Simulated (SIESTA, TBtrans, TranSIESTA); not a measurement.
# Green-function transport: 11 atomic layers of GaAs(001), As-terminated, between Ag(100) leads (relaxed at zero bias, lead layers held), part 2 of 5

Aim: how much does the transmission of 11 atomic layers of GaAs(001), As-terminated, between Ag(100) leads (relaxed at zero bias, lead layers held) hang on the level of theory, and what does each level cost? The current runs along the third cell vector; the first and last atoms are layers of the leads.

SIESTA 5.4.2, TranSIESTA 5.4.2 and TBtrans 5.4.2; PBE, numerical atomic orbitals (DZP), PseudoDojo norm-conserving files converted to PSML; other levels are named step by step (the session's first sound run).

So far. Step 2 (Relaxation with the leads held): The path lists 4 of the run's 5 geometries; the energy of the last one is missing from the table. From the first geometry to the last the energy changes by -0.132 eV. Step 3 (The electrode): SIESTA lists orbital radii in bohr. The longest on the lead's atoms, 6.90 bohr, is 3.65 Å, so two such orbitals overlap up to 7.30 Å; the nearest atoms of layers two apart are 10.58 Å apart.

### Step 4. Self-consistent junction, 0 V

This step: PBE, numerical atomic orbitals (DZP), PseudoDojo norm-conserving files converted to PSML; open system by non-equilibrium Green functions (TranSIESTA 5.4.2).

System of this step: 11 atomic layers of GaAs(001), As-terminated, between Ag(100) leads as built, then relaxed. The cell holds 37 atoms: 26 Ag, 6 As and 5 Ga. Cell: a = 4.150 Å, b = 4.150 Å, c = 42.525 Å, α = 90.0°, β = 90.0°, γ = 90.0°. Regions: left electrode layer, 8 atoms (8 Ag); scattering region, 21 atoms (10 Ag, 6 As and 5 Ga); right electrode layer, 8 atoms (8 Ag). The structure's axis is c.

The scattering region is made self-consistent with the leads attached; the density comes from a contour in the complex plane, and the charge is free to flow in or out.

Input file DEV.fdf:

```
SystemLabel DEV
NumberOfAtoms 37
NumberOfSpecies 3
%block ChemicalSpeciesLabel
  1 47 Ag
  2 33 As
  3 31 Ga
%endblock ChemicalSpeciesLabel
LatticeConstant 1.0 Ang
%block LatticeVectors
  4.150000 0.000000 0.000000
  0.000000 4.150000 0.000000
  0.000000 0.000000 42.524538
%endblock LatticeVectors
AtomicCoordinatesFormat Ang
%block AtomicCoordinatesAndAtomicSpecies
  0.000000 0.000000 1.037500 1
  2.075000 2.075000 1.037500 1
  2.075000 0.000000 3.112500 1
  0.000000 2.075000 3.112500 1
  0.000000 0.000000 5.187500 1
  2.075000 2.075000 5.187500 1
  2.075000 0.000000 7.262500 1
  0.000000 2.075000 7.262500 1
  0.000000 -0.000000 9.334574 1
  2.075000 2.075000 9.318610 1
  2.075000 -0.000000 11.266543 1
  0.000000 2.075000 11.495052 1
  0.000000 0.000000 13.175236 2
  2.075000 0.000000 14.620611 3
  2.075000 2.075000 16.022127 2
  0.000000 2.075000 17.418310 3
  -0.000000 0.000000 18.820150 2
  2.075000 -0.000000 20.224841 3
  2.075000 2.075000 21.629666 2
  0.000000 2.075000 23.031420 3
  -0.000000 -0.000000 24.427519 2
  2.075000 0.000000 25.828721 3
  2.075000 2.075000 27.274436 2
  2.075000 0.000000 29.183860 1
  0.000000 2.075000 28.955080 1
  0.000000 0.000000 31.132992 1
  2.075000 2.075000 31.115970 1
  2.075000 -0.000000 33.194637 1
  0.000000 2.075000 33.194649 1
  0.000000 0.000000 35.262038 1
  2.075000 2.075000 35.262038 1
  2.075000 0.000000 37.337038 1
  0.000000 2.075000 37.337038 1
  0.000000 0.000000 39.412038 1
  2.075000 2.075000 39.412038 1
  2.075000 0.000000 41.487038 1
  0.000000 2.075000 41.487038 1
%endblock AtomicCoordinatesAndAtomicSpecies
XC.Functional GGA
XC.Authors PBE
PAO.BasisSize DZP
PAO.EnergyShift 0.01 Ry
PAO.SplitNorm 0.15
Mesh.Cutoff 300 Ry
ElectronicTemperature 300 K
Spin non-polarized
MaxSCFIterations 200
SCF.MustConverge true
SCF.DM.Tolerance 0.002
SCF.H.Tolerance 0.03 eV
TS.SCF.DM.Tolerance 0.0001
TS.SCF.H.Tolerance 2.205e-04 Ry
SCF.Mixer.Method Pulay
SCF.Mixer.Weight 0.05
SCF.Mixer.History 10
WriteMullikenPop 1
%block kgrid.MonkhorstPack
  6 0 0 0.0
  0 6 0 0.0
  0 0 2 0.0
%endblock kgrid.MonkhorstPack
%block TS.Elecs
  Left
  Right
%endblock TS.Elecs
%block TS.Elec.Left
  HS ELEC.TSHS
  DM-init bulk
  chemical-potential Left
  semi-inf-direction -A3
  electrode-position 1
  bulk true
  Eta 0.0001 eV
  Out-of-core true
  tbt.Out-of-core false
%endblock TS.Elec.Left
%block TS.Elec.Right
  HS ELEC.TSHS
  DM-init bulk
  chemical-potential Right
  semi-inf-direction +A3
  electrode-position end -1
  bulk true
  Eta 0.0001 eV
  Out-of-core true
  tbt.Out-of-core false
%endblock TS.Elec.Right
%block TS.ChemPots
  Left
  Right
%endblock TS.ChemPots
%block TS.ChemPot.Left
  mu V/2
  contour.eq
    begin
      C-Left
      T-Left
    end
%endblock TS.ChemPot.Left
%block TS.Contour.C-Left
  part circle
  from -110.0 eV + V/2 to -10 kT + V/2
  points 40
  method g-legendre
%endblock TS.Contour.C-Left
%block TS.Contour.T-Left
  part tail
  from prev to inf
  points 10
  method g-fermi
%endblock TS.Contour.T-Left
%block TS.ChemPot.Right
  mu -V/2
  contour.eq
    begin
      C-Right
      T-Right
    end
%endblock TS.ChemPot.Right
%block TS.Contour.C-Right
  part circle
  from -110.0 eV - V/2 to -10 kT - V/2
  points 40
  method g-legendre
%endblock TS.Contour.C-Right
%block TS.Contour.T-Right
  part tail
  from prev to inf
  points 10
  method g-fermi
%endblock TS.Contour.T-Right
TS.Elecs.Neglect.Principal true
TS.Contours.Eq.Pole 2.5 eV
%block TS.Contours.nEq
  neq
%endblock TS.Contours.nEq
%block TS.Contour.nEq.neq
  part line
  from -|V|/2 - 5 kT to |V|/2 + 5 kT
  delta 0.02 eV
  method mid-rule
%endblock TS.Contour.nEq.neq
Diag.ParallelOverK true
SaveElectrostaticPotential true
DM.UseSaveDM true
SolutionMethod transiesta
TS.Voltage 0 eV
TS.SCF.dQ.Converge false
TS.Contours.nEq.Eta 0.005 eV
```

On the command line:

```sh
OMP_NUM_THREADS=1 mpirun -n 4 siesta DEV.fdf > dzp.scf0.out
```

What it wrote:

```text
[set-up: chosen lines alone; mixer, timer, moment and ruler lines and repeats of a warning are left out throughout]
                           *  WELCOME TO SIESTA  *
reinit: Reading from file DEV.fdf
reinit: System Label: DEV
Semicore shell(s) with  8 electrons included in the valence for Ag
Semicore shell(s) with 10 electrons included in the valence for As
Semicore shell(s) with 10 electrons included in the valence for Ga
# WARNING: This information might be incomplete!
siesta: System type = bulk
initatomlists: Number of atoms, orbitals, and projectors:     37   692   666
redata: Spin configuration                          = none
redata: Mesh Cutoff                                 =   300.0000 Ry
redata: Max. number of SCF Iter                     =      200
Total number of electrons:   649.000000
siesta: k-grid: Number of k-points = 46
Electrode: Left has very few k-points in the semi-infinite direction, at least 20 is recommended.
ts: Voltage                                         =    0.0000 Volts
ts: Electronic temperature                          =  300.000000 K
ts: Solution method                                 =    BTD
ts:           >> Electrodes <<
ts: >> Left
ts:   Semi-infinite direction for electrode         = negative wrt. E3
ts:   Chemical shift                                =    0.000000 eV
ts:   Electronic temperature                        =  300.000000 K
ts:   Bulk H, S in electrode region                 =    T
ts: >> Right
ts:   Semi-infinite direction for electrode         = positive wrt. E3
ts:   Chemical shift                                =    0.000000 eV
ts:   Electronic temperature                        =  300.000000 K
ts:   Bulk H, S in electrode region                 =    T
ts:            >> Residual contour <<
ts:    Number of poles                              =   16
ts:          >> Equilibrium contour <<
 Left principal cell is perfect!
 Right principal cell is perfect!
Attempting to read DM, EDM from TSDE file... Failed...
Attempting to read DM from file... Failed...
transiesta: Initialization run using siesta
InitMesh: MESH = 48 x 48 x 450 = 1036800
InitMesh: Mesh cutoff (required, used) =   300.000   309.491 Ry
[...]
iscf     Eharris(eV)        E_KS(eV)     FreeEng(eV)     dDmax    Ef(eV) dHmax(eV)
   scf:    1  -133339.091161  -136026.939146  -136026.970814  1.300594 -1.134241433.749808
   scf:    2   -28201.503794  -104744.916569  -104744.960041  6.220337  8.408143**********
   scf:    3  -140185.596154  -137185.563691  -137185.592325  6.394010 -0.755301120.713989
   scf:    4  -137318.579082  -137285.689902  -137285.717298  0.132741 -0.786598 38.887950
   scf:    5  -137291.806171  -137291.507480  -137291.534376  0.069494 -0.919070 44.945930
   scf:    6  -137327.959583  -137313.610891  -137313.636975  0.173732 -1.270370 46.486405
   scf:    7  -137372.946853  -137348.665763  -137348.691058  0.312742 -2.061284 20.110303
   scf:    8  -137360.414232  -137355.617583  -137355.637644  0.130622 -2.400373  9.796590
   scf:    9  -137357.322575  -137357.129782  -137357.150058  0.090720 -2.679371  3.220316
   scf:   10  -137357.367343  -137357.270839  -137357.291198  0.011353 -2.685439  2.585797
   scf:   11  -137357.193011  -137357.340276  -137357.360943  0.019759 -2.702138  2.314006
   scf:   12  -137357.402067  -137357.386070  -137357.406890  0.008152 -2.703046  1.476444
   scf:   13  -137357.358504  -137357.382227  -137357.403019  0.013249 -2.728152  1.360315
   scf:   14  -137357.411906  -137357.407226  -137357.428101  0.004469 -2.733386  0.453630
   scf:   15  -137357.411442  -137357.409577  -137357.430468  0.004547 -2.738641  0.223269
   scf:   16  -137357.412435  -137357.411164  -137357.432034  0.005347 -2.742795  0.146699
   scf:   17  -137357.412210  -137357.411781  -137357.432607  0.002417 -2.747783  0.089276
   scf:   18  -137357.412022  -137357.411917  -137357.432716  0.001048 -2.750989  0.042850
   scf:   19  -137357.412005  -137357.411963  -137357.432745  0.000692 -2.752722  0.025500
SCF Convergence by DM+H criterion
max |DM_out - DM_in|         :     0.0006921161
max |H_out - H_in|      (eV) :     0.0254997813
SCF cycle converged after 19 iterations
[...]
*  WELCOME TO TRANSIESTA  *
[...]
transiesta: Initializing bulk DM in electrodes.
[...]
transiesta: Charge distribution, target =    649.00000
Total charge                  [Q]  :    649.00872
Device                        [D]  :    344.28586
Left                          [E1] :   151.30580
Left                 / device [C1] :     0.70899
Right                         [E2] :   151.30580
Right                / device [C2] :     0.70806
Other                         [O]  :      0.69420
Excess charge                [dQ]  :  8.72071E-03
ts-q:         D        E1        C1        E2        C2         dQ
ts-q:   344.419   151.306     1.019   151.306     0.941  0.685E+00
[...]
iscf     Eharris(eV)        E_KS(eV)     FreeEng(eV)     dDmax    Ef(eV) dHmax(eV)
ts-scf:    1  -159572.976760  -159567.358279  -159567.358279  0.109624 -2.752722  9.554004
ts-q:   346.020   151.306    -3.502   151.306     0.646 -0.253E+01
ts-scf:    2  -158852.696368  -159298.434257  -159298.434257  1.311121 -2.752722 95.924615
[... further lines left out ...]
ts-q:   344.256   151.306     0.742   151.306     0.736  0.396E-01
ts-scf:    8  -159562.845709  -159560.008326  -159560.008326  0.015233 -2.752722  0.448862
ts-q:   344.263   151.306     0.779   151.306     0.777  0.125E+00
ts-scf:    9  -159563.807621  -159561.908652  -159561.908652  0.008783 -2.752722  1.601654
ts-q:   344.230   151.306     0.704   151.306     0.709 -0.515E-01
ts-scf:   10  -159557.086901  -159559.549452  -159559.549452  0.015665 -2.752722  0.894068
ts-q:   344.266   151.306     0.820   151.306     0.773  0.164E+00
ts-scf:   11  -159565.976200  -159562.832991  -159562.832991  0.023611 -2.752722  2.211315
ts-q:   344.244   151.306     0.763   151.306     0.744  0.565E-01
ts-scf:   12  -159560.056998  -159561.484568  -159561.484568  0.013131 -2.752722  0.685507
ts-q:   344.230   151.306     0.726   151.306     0.718 -0.206E-01
ts-scf:   13  -159559.309591  -159560.407938  -159560.407938  0.008022 -2.752722  0.386408
ts-q:   344.240   151.306     0.755   151.306     0.734  0.345E-01
ts-scf:   14  -159561.962387  -159561.190359  -159561.190359  0.005982 -2.752722  0.387314
ts-q:   344.234   151.306     0.735   151.306     0.724 -0.136E-02
ts-scf:   15  -159560.082760  -159560.639543  -159560.639543  0.004072 -2.752722  0.122167
ts-q:   344.237   151.306     0.743   151.306     0.727  0.128E-01
ts-scf:   16  -159560.983602  -159560.812024  -159560.812024  0.001746 -2.752722  0.095503
ts-q:   344.236   151.306     0.740   151.306     0.726  0.710E-02
ts-scf:   17  -159560.573376  -159560.692829  -159560.692829  0.000706 -2.752722  0.009538
ts-q:   344.236   151.306     0.740   151.306     0.725  0.717E-02
ts-scf:   18  -159560.689268  -159560.691051  -159560.691051  0.000105 -2.752722  0.009391
ts-q:   344.236   151.306     0.740   151.306     0.725  0.706E-02
ts-scf:   19  -159560.678601  -159560.684828  -159560.684828  0.000065 -2.752722  0.002709
SCF Convergence by DM+H criterion
max |DM_out - DM_in|         :     0.0000646350
max |H_out - H_in|      (eV) :     0.0027094827
     Q(TS) - Q(dev)          :     0.0070631305
SCF cycle converged after 19 iterations
[...]
siesta: E_KS(eV) =          -137357.3551
[...]
Max    1.122566    constrained
[...]
Max    1.122566    constrained
[...]
transiesta: Charge distribution, target =    649.00000
Total charge                  [Q]  :    649.00706
Device                        [D]  :    344.23619
Left                          [E1] :   151.30580
Left                 / device [C1] :     0.73964
Right                         [E2] :   151.30580
Right                / device [C2] :     0.72543
Other                         [O]  :      0.69420
Excess charge                [dQ]  :  7.06313E-03
[...]
siesta: Final energy (eV):
siesta:  Band Struct. =  -19515.897157
siesta:       Kinetic =   58479.556454
siesta:       Hartree =  163873.820244
siesta:         Edftu =       0.000000
siesta:       Eso     =       0.000000
siesta:    Ext. field =       0.000000
siesta:         Exch. =  -21865.820272
siesta:         Corr. =   -1243.301662
siesta:     Bulk bias =       0.000000
siesta:   Exch.-corr. =  -23109.121934
siesta:  Ion-electron = -387577.129085
siesta:       Ion-ion =   50975.519245
siesta:       Ekinion =       0.000000
siesta: D3 dispersion =       0.000000
siesta:         Total = -137357.355076
ts:         E-dN  =       0.000000
ts:     Band Stru =   -9676.247198
ts:       Kinetic =   35429.202969
ts:      Ion-elec = -386730.105352
ts:         Total = -159560.684828
siesta:         Fermi =      -2.752722
[...]
WARNING: BASIS_ENTHALPY and BASIS_HARRIS_ENTHALPY files are deprecated. They will be removed in future releases.
[...]
Job completed
Job completed
```

Run time: 10 min. Hardware: 4 MPI ranks of Arm Neoverse V2, shared host; peak memory 1.6 GiB.

Numbers from this step:

* orbitals: 692
* excess charge of the open region: 0.00706 e

The open region is not held to a fixed charge; it ends 0.0071 electron over neutrality, which is small.

(Part 2 of 5 ends here.)

[Logs are printed without paths, hosts, clocks, repeated set-up lines and the standing remarks that a program may print on its own settings, such as how far it seeks lower states.]

[Hosts, paths, dates, database ids (printed as entryN), source tags and the programs' standing remarks are cut or masked in the printed files.]

[The hand estimate by Mott's formula is printed only where it lies within 25 % of the full integral.]
